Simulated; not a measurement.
# linear Al chain: one bond drawn out

Wanted: the passage from contact to tunnelling in a linear Al chain.

Program: an electronic-structure code. Level of theory: DFT PBEsol, plane waves, PAW; relaxation of a chain's period, in the first sound run; inputs show where later runs differ. Results are calculated unless marked as measured.

### 1. Set-up

The cell holds 1 atom: 1 Al. Cell: a = 7.500 Å, b = 7.500 Å, c = 2.251 Å, α = 90.0°, β = 90.0°, γ = 90.0°. Vacuum lies along a and b. The structure's axis is c.

### 2. The relaxed wire

Band widths follow the bond lengths, so the chain is relaxed first. The atoms and the third cell vector are free; the box across stays fixed as vacuum. Moments are seeded so that a magnetic state can form if it lies lower. A Fermi-Dirac smearing is set since the result may be a metal. The pressure printed is a third of the stress's trace over the whole box, vacuum included; only the stress along the axis is relaxed.

Contents of input.yaml:

```yaml
crystal:
  lattice:
    - [7.5, 0.0, 0.0]
    - [0.0, 7.5, 0.0]
    - [0.0, 0.0, 2.2506]
  atoms:
    - { symbol: Al, position: [0.5, 0.5, 0.0], spin: 0.5 }
magnetization:
  spin_polarized: true
kpoints:
  mp_grid: { grid: [1, 1, 36] }
scf:
  occupations: { method: fermi_dirac, width: 0.05 }
hamiltonian:
  xc: pbesol
relax:
  cell: { fix: [a, b, alpha, beta, gamma] }
  max_steps: 60
```

Run with:

```console
> dft run input.yaml --threads 4 --pin off --max-ram 8192MiB --backend cpu --events-out ev --progress --plain --runs-dir out
```

Numbers of over 12 decimals in the logs are rounded to 6 here.

Output:

```text
Engine: dft, x86_64-unknown-linux-gnu
Pseudopotentials: kind: paw
Pseudopotential: Al, paw, valence charge 3, recommended cutoff 420 eV (normal), Al.paw
Functional definition: PBEsol
  exchange = pbesol_x
  correlation = pbesol_c
Crystal: 1 atoms, lattice volume = 126.596 Å³
Basis set: ecut = 420 eV, 2463 PW (Γ), exchange–correlation on 108×108×32 points (8 copies of the dense FFT grid, shifted against one another)
Bands: 6, of which v1, the nominal top of the filled ones, is band 2 counted from 1 (1 counted from 0)
Symmetry: 16 space group operations
Space group: P4/mmm (ITA 123), of the structure as read, at distance tolerance 5.0e-5 Å
Magnetic group: BNS 123.339 (UNI 999), of the structure as read, at distance tolerance 5.0e-5 Å
k-points: 19 of 36
Non-local potential: Al, projectors of the file, l = 0: 2, l = 1: 2, l = 2: 1
PAW form: soft (Blöchl's): semilocal exchange-correlation on the pseudo side does not see the compensation charge
PAW frozen core: Al, regenerated for the run's functional, and the local potential with it (the file was generated under x = pbe(κ = 0.804, μ = 0.219515), c = pbe(β = 0.066725))
PAW one-centre angular grid: Al, 110 points (default); XC on 64 Gauss nodes
Initial density: superposition of atomic densities (neutral atoms: chi_scale 0, normalization atom)
Starting moments: Σ|m| = 0.5 μB on 1 of 1 site
Initial wavefunctions: pseudopotential atomic-orbital guess
Functional: x = pbesol(κ = 0.804, μ = 0.123457), c = pbesol(β = 0.046)
SCF iter   1: F=—  HF=-522.473986 eV  |F-HF|=—  |Δ(HF+E_count)|=         —  Δρ=1.09e-2 (↑8.54e-3 ↓1.09e-2)  dr2=6.74e-1  dr2_m=7.70e-3  M=0.272 μB ∫|m|=0.272 μB  β_m=0.30  ethr=3.10e-3  ⟨swp⟩=6.5  Hψ=2654  notcnv=0
preconditioner: auto → LDOS  [metal: Δε(μ)=0.101 eV  Ē_g=7.838 eV  σ=0.050 eV  W_gap=0.46  n_scr=8 (ndim 8)  ℏωp=5.5 eV  f_vac=0.381  D(μ)=1.31/eV (n_scr^D=8)]
spin=Collinear: LDOS preconditioning applied to the charge; magnetization (m = ρ↑ − ρ↓) channel mixes plain (no charge-response kernel on spin).
SCF iter   2: F=—  HF=-522.369585 eV  |F-HF|=—  |Δ(HF+E_count)|=   1.04e-1  Δρ=8.02e-3 (↑6.18e-3 ↓8.02e-3)  dr2=3.69e-1  dr2_m=4.81e-3  M=0.239 μB ∫|m|=0.239 μB  β_m=0.30  ethr=3.10e-3  ⟨swp⟩=2.0  Hψ=613  notcnv=0  defer=14
preconditioner: auto → none  [insulator: Δε(μ)=0.147 eV  Ē_g=7.956 eV  σ=0.050 eV  W_gap=0.63  n_scr=8 (ndim 8)  ℏωp=5.7 eV  f_vac=0.415  D(μ)=1.17/eV (n_scr^D=8)  ε∞_Penn≈1.5]
SCF iter   3: F=—  HF=-522.226652 eV  |F-HF|=—  |Δ(HF+E_count)|=   1.43e-1  Δρ=3.18e-3 (↑3.18e-3 ↓2.71e-3)  dr2=1.38e-2  dr2_m=2.98e-3  M=0.210 μB ∫|m|=0.210 μB  β_m=0.30  ethr=3.10e-3  ⟨swp⟩=2.3  Hψ=433  notcnv=0  defer=14
SCF iter   4: F=—  HF=-522.243627 eV  |F-HF|=—  |Δ(HF+E_count)|=   1.70e-2  Δρ=1.78e-3 (↑1.49e-3 ↓1.78e-3)  dr2=4.33e-3  dr2_m=1.75e-3  M=0.191 μB ∫|m|=0.192 μB  β_m=0.30  ethr=4.59e-4  ⟨swp⟩=2.5  Hψ=451  notcnv=0  defer=19
SCF iter   5: F=—  HF=-522.248219 eV  |F-HF|=—  |Δ(HF+E_count)|=   4.59e-3  Δρ=1.00e-3 (↑1.00e-3 ↓9.58e-4)  dr2=1.39e-5  dr2_m=1.11e-3  M=0.173 μB ∫|m|=0.175 μB  β_m=0.30  ethr=1.44e-4  ⟨swp⟩=3.0  Hψ=408  notcnv=0  defer=19
SCF iter   6: F=—  HF=-522.249570 eV  |F-HF|=—  |Δ(HF+E_count)|=   1.35e-3  Δρ=8.00e-4 (↑8.00e-4 ↓7.93e-4)  dr2=1.59e-6  dr2_m=7.36e-4  M=0.158 μB ∫|m|=0.160 μB  β_m=0.30  ethr=4.62e-7  ⟨swp⟩=2.2  Hψ=385  notcnv=0  defer=17
SCF iter   7: F=—  HF=-522.250541 eV  |F-HF|=—  |Δ(HF+E_count)|=   9.71e-4  Δρ=6.65e-4 (↑6.60e-4 ↓6.65e-4)  dr2=2.21e-7  dr2_m=5.10e-4  M=0.144 μB ∫|m|=0.145 μB  β_m=0.30  ethr=5.31e-8  ⟨swp⟩=2.1  Hψ=384  notcnv=0  defer=18
Mixer restart at iter 7: flushing history
spin-set hold released at iteration 7 (site moments contracting): the magnetisation degrees of freedom join the quasi-Newton model from the next iteration; the mixer history was flushed
SCF iter   8: F=—  HF=-522.251279 eV  |F-HF|=—  |Δ(HF+E_count)|=   7.38e-4  Δρ=5.64e-4 (↑5.64e-4 ↓5.64e-4)  dr2=1.09e-8  dr2_m=3.70e-4  M=0.130 μB ∫|m|=0.132 μB  β_m=0.42  ethr=7.35e-9  ⟨swp⟩=2.9  Hψ=328  notcnv=0  defer=18
SCF iter   9: F=—  HF=-522.253356 eV  |F-HF|=—  |Δ(HF+E_count)|=   2.08e-3  Δρ=3.08e-4 (↑3.08e-4 ↓3.07e-4)  dr2=1.20e-8  dr2_m=1.10e-4  M=0.076 μB ∫|m|=0.079 μB  β_m=0.70  ethr=3.64e-10  ⟨swp⟩=4.3  Hψ=477  notcnv=0  defer=18
SCF iter  10: F=—  HF=-522.254765 eV  |F-HF|=—  |Δ(HF+E_count)|=   1.41e-3  Δρ=5.77e-5 (↑3.88e-5 ↓5.77e-5)  dr2=1.11e-6  dr2_m=2.69e-6  M=0.002 μB ∫|m|=0.003 μB  β_m=0.78  ethr=3.64e-10  ⟨swp⟩=5.4  Hψ=696  notcnv=0  defer=18
SCF iter  11: F=—  HF=-522.254748 eV  |F-HF|=—  |Δ(HF+E_count)|=   1.69e-5  Δρ=1.54e-5 (↑1.54e-5 ↓1.41e-5)  dr2=5.50e-8  dr2_m=2.47e-7  M=0.003 μB ∫|m|=0.003 μB  β_m=0.77  ethr=3.64e-10  ⟨swp⟩=1.6  Hψ=727  notcnv=0
SCF iter  12: F=—  HF=-522.254750 eV  |F-HF|=—  |Δ(HF+E_count)|=   2.41e-6  Δρ=2.07e-6 (↑1.89e-6 ↓2.07e-6)  dr2=8.19e-10  dr2_m=4.48e-9  M=-0.000 μB ∫|m|=0.000 μB  β_m=0.86  ethr=3.64e-10  ⟨swp⟩=5.0  Hψ=567  notcnv=0
SCF iter  13: F=—  HF=-522.254750 eV  |F-HF|=—  |Δ(HF+E_count)|=   9.56e-9  Δρ=7.10e-7 (↑7.10e-7 ↓7.00e-7)  dr2=1.83e-12  dr2_m=5.76e-10  M=-0.000 μB ∫|m|=0.000 μB  β_m=0.93  ethr=2.73e-11  ⟨swp⟩=3.9  Hψ=492  notcnv=0
SCF iter  14: F=—  HF=-522.254750 eV  |F-HF|=—  |Δ(HF+E_count)|=   6.70e-9  Δρ=1.87e-7 (↑1.87e-7 ↓1.80e-7)  dr2=1.54e-12  dr2_m=3.89e-11  M=0.000 μB ∫|m|=0.000 μB  β_m=0.93  ethr=1.00e-12  ⟨swp⟩=3.2  Hψ=449  notcnv=0
SCF iter  15: F=-522.254750 eV  HF=-522.254750 eV  |F-HF|=0.00e0  |Δ(HF+E_count)|=  3.82e-10  Δρ=3.94e-9 (↑3.82e-9 ↓3.94e-9)  dr2=5.81e-15  dr2_m=1.72e-14  M=-0.000 μB ∫|m|=0.000 μB  ethr=1.00e-12  ⟨swp⟩=2.7  Hψ=407  notcnv=0
WARN: the starting moments were not kept: the SCF closed with an absolute magnetisation of 6.4e-7 μB, where they sum to 0.5 μB in size (1 site). That is at most 0.1 of that sum. Measured as dr2_m measures the in/out step, that magnetisation stands 2.4e-14 eV from none, at or under the dr2_threshold of 1.0e-7 eV: it is no larger than a step whose dr2_m would equal this threshold. The system may hold no moment; this SC [...]
SCF 1 converged in 15 iterations: F = -522.254750 eV  dr2 = 5.81e-15
  greatest PAW one-centre occupation: 0.510 electrons in one spin orbital (limit 2), on the Al atom at site 0 (counted from 0), in its partial waves of l = 0
relax step   1: F+E_penalty+E_count = -522.25475026 eV  Δ(F+E_penalty+E_count) = +0.000e0 eV  max|allowed force component| = 0.000e0 eV/Å  Δτ_max = 0.0000 Å  P = +1.953 GPa  Ω = 126.596 Å³  fix = [a, b, alpha, beta, gamma]  reactions: a +0.199, b +0.199 GPa  (15 SCF iters, dr2 threshold 1.00e-7 eV, accepted)
Crystal: 1 atoms, lattice volume = 131.882 Å³
[...]
iter 5 did not close the SCF: its close was put off for a magnetic moment that had not settled (scf_convergence_deferred on its scf_iter line)
SCF iter   5: F=-522.390444 eV  HF=-522.390444 eV  |F-HF|=1.72e-7  |Δ(HF+E_count)|=   5.29e-7  Δρ=5.95e-6 (↑5.95e-6 ↓5.65e-6)  dr2=1.84e-9  dr2_m=4.11e-8  M=-0.002 μB ∫|m|=0.002 μB  β_m=0.86  ethr=3.33e-9  ⟨swp⟩=4.1  Hψ=527  notcnv=0
iter 6 did not close the SCF: its close was put off for a magnetic moment that had not settled (scf_convergence_deferred on its scf_iter line)
SCF iter   6: F=-522.390444 eV  HF=-522.390444 eV  |F-HF|=2.05e-8  |Δ(HF+E_count)|=   5.36e-7  Δρ=2.79e-6 (↑1.50e-6 ↓2.79e-6)  dr2=4.14e-9  dr2_m=5.21e-9  M=-0.001 μB ∫|m|=0.001 μB  β_m=0.93  ethr=6.15e-11  ⟨swp⟩=1.1  Hψ=708  notcnv=0
iter 7 did not close the SCF: its close was put off for a magnetic moment that had not settled (scf_convergence_deferred on its scf_iter line)
SCF iter   7: F=-522.390444 eV  HF=-522.390444 eV  |F-HF|=3.58e-9  |Δ(HF+E_count)|=   5.63e-8  Δρ=9.48e-7 (↑7.37e-7 ↓9.48e-7)  dr2=1.04e-10  dr2_m=8.63e-10  M=-0.000 μB ∫|m|=0.000 μB  β_m=0.96  ethr=6.15e-11  ⟨swp⟩=1.0  Hψ=694  notcnv=0
SCF iter   8: F=-522.390444 eV  HF=-522.390444 eV  |F-HF|=5.23e-12  |Δ(HF+E_count)|=   1.14e-8  Δρ=6.80e-8 (↑6.80e-8 ↓3.28e-8)  dr2=1.47e-11  dr2_m=6.08e-13  M=0.000 μB ∫|m|=0.000 μB  ethr=3.47e-12  ⟨swp⟩=1.0  Hψ=700  notcnv=0
the starting moments were not kept: the SCF closed with an absolute magnetisation of 5.7e-7 μB, where they sum to 0.5 μB in size (1 site). That is at most 0.1 of that sum. Measured as dr2_m measures the in/out step, that magnetisation stands 6.1e-14 eV from none, at or under the dr2_threshold of 1.0e-7 eV: it is no larger than a step whose dr2_m would equal this threshold.
SCF 3 converged in 8 iterations: F = -522.390444 eV  dr2 = 1.47e-11
  greatest PAW one-centre occupation: 0.489 electrons in one spin orbital (limit 2), on the Al atom at site 0 (counted from 0), in its partial waves of l = 0
relax step   3: F+E_penalty+E_count = -522.39044442 eV  Δ(F+E_penalty+E_count) = -1.851e-2 eV  max|allowed force component| = 0.000e0 eV/Å  Δτ_max = 0.0000 Å  P = +0.264 GPa  Ω = 134.587 Å³  energy of the carried Pulay correction = -4.507e-4 eV  fix = [a, b, alpha, beta, gamma]  reactions: a +0.195, b +0.195 GPa  (8 SCF iters, dr2 threshold 1.00e-7 eV, accepted)
[...]
relax step   4: F+E_penalty+E_count = -522.39144644 eV  Δ(F+E_penalty+E_count) = -1.002e-3 eV  max|allowed force component| = 0.000e0 eV/Å  Δτ_max = 0.0000 Å  P = +0.132 GPa  Ω = 135.417 Å³  energy of the carried Pulay correction = -4.962e-4 eV  fix = [a, b, alpha, beta, gamma]  reactions: a +0.195, b +0.195 GPa  (8 SCF iters, dr2 threshold 1.00e-7 eV, accepted)
Basis set: ecut = 420 eV, 2625 PW (Γ), exchange–correlation on 108×108×36 points (8 copies of the dense FFT grid, shifted against one another)
Initial wavefunctions: pseudopotential atomic-orbital guess (no wavefunctions were taken with the density)
iter 1 solved again at ethr=5.94e-7 eV; its pass at ethr=3.10e-3 eV (dr2=1.78e-5 eV) is discarded
SCF iter   1: F=—  HF=-522.392504 eV  |F-HF|=—  |Δ(HF+E_count)|=         —  Δρ=2.50e-5 (↑2.50e-5 ↓2.50e-5)  dr2=3.30e-7  dr2_m=4.07e-14  M=0.000 μB ∫|m|=0.000 μB  β_m=0.30  ethr=5.94e-7  ⟨swp⟩=2.6  Hψ=3308  notcnv=0
preconditioner: auto → none  [insulator: Δε(μ)=0.168 eV  Ē_g=7.126 eV  σ=0.050 eV  W_gap=0.69  n_scr=8 (ndim 8)  ℏωp=5.5 eV  f_vac=0.476  D(μ)=1.26/eV (n_scr^D=8)  ε∞_Penn≈1.6]
SCF iter   2: F=—  HF=-522.392509 eV  |F-HF|=—  |Δ(HF+E_count)|=   4.22e-6  Δρ=1.75e-5 (↑1.75e-5 ↓1.75e-5)  dr2=1.54e-7  dr2_m=3.66e-14  M=0.000 μB ∫|m|=0.000 μB  β_m=0.62  ethr=1.10e-8  ⟨swp⟩=2.1  Hψ=289  notcnv=0
SCF iter   3: F=—  HF=-522.392518 eV  |F-HF|=—  |Δ(HF+E_count)|=   8.98e-6  Δρ=9.65e-7 (↑9.65e-7 ↓9.65e-7)  dr2=5.67e-10  dr2_m=1.44e-14  M=0.000 μB ∫|m|=0.000 μB  β_m=0.66  ethr=5.14e-9  ⟨swp⟩=2.0  Hψ=294  notcnv=0
SCF iter   4: F=—  HF=-522.392516 eV  |F-HF|=—  |Δ(HF+E_count)|=   1.37e-6  Δρ=6.12e-8 (↑6.10e-8 ↓6.12e-8)  dr2=6.29e-11  dr2_m=8.97e-15  M=0.000 μB ∫|m|=0.000 μB  β_m=0.64  ethr=1.89e-11  ⟨swp⟩=3.0  Hψ=356  notcnv=0
SCF iter   5: F=-522.392516 eV  HF=-522.392516 eV  |F-HF|=4.52e-11  |Δ(HF+E_count)|=  1.69e-10  Δρ=2.54e-8 (↑2.45e-8 ↓2.54e-8)  dr2=8.44e-12  dr2_m=7.11e-15  M=0.000 μB ∫|m|=0.000 μB  ethr=1.00e-12  ⟨swp⟩=5.3  Hψ=604  notcnv=0
the starting moments were not kept: the SCF closed with an absolute magnetisation of 8.9e-7 μB, where they sum to 0.5 μB in size (1 site). That is at most 0.1 of that sum. Measured as dr2_m measures the in/out step, that magnetisation stands 5.2e-14 eV from none, at or under the dr2_threshold of 1.0e-11 eV: it is no larger than a step whose dr2_m would equal this threshold.
SCF 5 converged in 5 iterations: F = -522.392516 eV  dr2 = 8.44e-12
relax step   5: F+E_penalty+E_count = -522.39251630 eV  Δ(F+E_penalty+E_count) = -1.070e-3 eV  max|allowed force component| = 0.000e0 eV/Å  Δτ_max = 0.0000 Å  P = +0.142 GPa  Ω = 135.417 Å³  fix = [a, b, alpha, beta, gamma]  reactions: a +0.200, b +0.200 GPa  stress off target by 2.84e-2 GPa on what of the cell is left free  SCF on the basis re-selected at this cell (its energy is not comparable with the rows above)  (5 SCF iters)
basis re-selected at this cell: Δ(F+E_penalty+E_count) = -1.070e-3 eV, ΔP = +0.011 GPa vs the last step (what re-selecting the basis moved, of the pressure what is left beyond the Pulay correction that the steps carried, after the strain that the cell walked since its last selection, with what the two solves' SCF thresholds leave and, on support functions, any second-order correction that the steps lacked; it is no measure of the basis error at this ecutwfc). The dense FFT grid was sized anew with the basis: this SCF ran on 54×54×18 points, the steps before it on 54×54×16, so part of this shift can come from that change (see relax.cell in the input reference). [rest of the remark cut]
SCF converged after 5 iterations
Magnetization: 0.0000 μB (1.5000 up, 1.5000 down)
Absolute magnetization: 0.0000 μB (∫|ρ↑−ρ↓|, with the PAW one-centre terms)
Spin contamination: 0.0000 ħ² per cell (⟨S²⟩ above its minimum at these occupations)
Per-site moments (μB) at R_I (Å): [(1.386658191894001e-7, 0.993058)]
Free energy (F): -522.392516 eV
Harris-Foulkes:  -522.392516 eV  (|F-HF|=4.52e-11)
Internal energy: -522.381586 eV  (E = F + TS)
E sigma→0 (E₀):  -522.387051 eV
Entropy (-TS):   -0.010930 eV (-10.930 meV/atom)
Fermi energy:    -2.551046 eV
--- Per-component energies (eV) ---
  E_band       = -16.757667
  E_kinetic    = 19.294251
  E_local      = -73.905530  (includes V_loc(G=0)·N_el)
  E_nonlocal   = 11.252114
  E_hartree    = 27.669656
  E_xc         = -36.273073
  E_vxc        = -25.007436  (∫ρ·V_xc dr)
  E_paw        = -454.820583  (= ΣΔE_a)
  E_vpaw       = -3.730348  (= ΣTr[D̂ρ^β])
  E_aug_tail   = -0.000002  (compensation charges beyond the density's cutoff)
  E_ewald      = -15.617556
  E_core_change = 0.019139  (= ΣΔE_core)
  E_smearing   = -0.010930  (= −TS)
  E_closure    = -0.000000  (closes the sum)
  Σ components = -522.392516   (vs F -522.392516, Δ=0.00e0)
--- Forces (eV/Å), atoms counted from 1 ---
  atom   1  Al     0.00000000    -0.00000000     0.00000000
  max |Σ_I F_I| component: 9.86e-31 eV/Å
--- Stress (GPa, compression-positive) ---
        0.199527       0.000000       0.000000
        0.000000       0.199527       0.000000
        0.000000       0.000000       0.028403
  P = ⅓ Tr σ = 0.1425 GPa (1.425 kbar)
--- Relaxed structure (4 steps of the walk, 4 accepted, 1 SCFs on fresh bases) ---
  F+E_penalty+E_count = -522.39251630 eV   max|allowed force component| = 0.000e0 eV/Å   (the final SCF, on the basis selected at the relaxed cell)
  cell:  # Å, volume = 135.4170 Å³
    - [7.5, 0.0, 0.0]
    - [0.0, 7.5, 0.0]
    - [0.0, 0.0, 2.407414]
  atoms:
    - { symbol: Al, position: [0.5, 0.5, 0.0] }
```

It took 6.5 s on 4 threads of Intel Xeon Platinum 8488C (Sapphire Rapids), shared host; peak memory 0.43 GiB; 9.7 s of CPU time.

Relaxation path:

```tsv
step	energy less that of the first step (eV)	largest force component (eV/Å)	pressure (GPa)	volume (Å³)
1	0.0000	0.0000	1.95	126.60
2	-0.1172	0.0000	0.75	131.88
3	-0.1357	0.0000	0.26	134.59
4	-0.1367	0.0000	0.13	135.42
5*	-0.1378	0.0000	0.14	135.42
```

Relaxation steps marked * repeat the geometry before them on a plane-wave basis chosen anew for their cell, so energy and pressure can jump there.

```tsv
cell as run	before	after	change
c (Å)	2.251	2.407	+7.0 %
```

Final coordinates:

```xyz
1
Lattice="7.5000 0.0000 0.0000 0.0000 7.5000 0.0000 0.0000 0.0000 2.4074" Properties=species:S:1:pos:R:3
Al    3.7500    3.7500    0.0000
```

Numbers from this step:

```
energy at zero smearing    : -522.3871 eV
cell length along the wire : 2.407 Å
```

The cell's length comes to 2.407 Å with no moment.

(Continued in part 2 of 4.)

[Logs are printed without paths, hosts, clocks, repeated set-up lines and the standing remarks that a program may print on its own settings, such as how far it seeks lower states.]

[Hosts, paths, dates, database ids (printed as entryN), source tags and the programs' standing remarks are cut or masked in the printed files.]
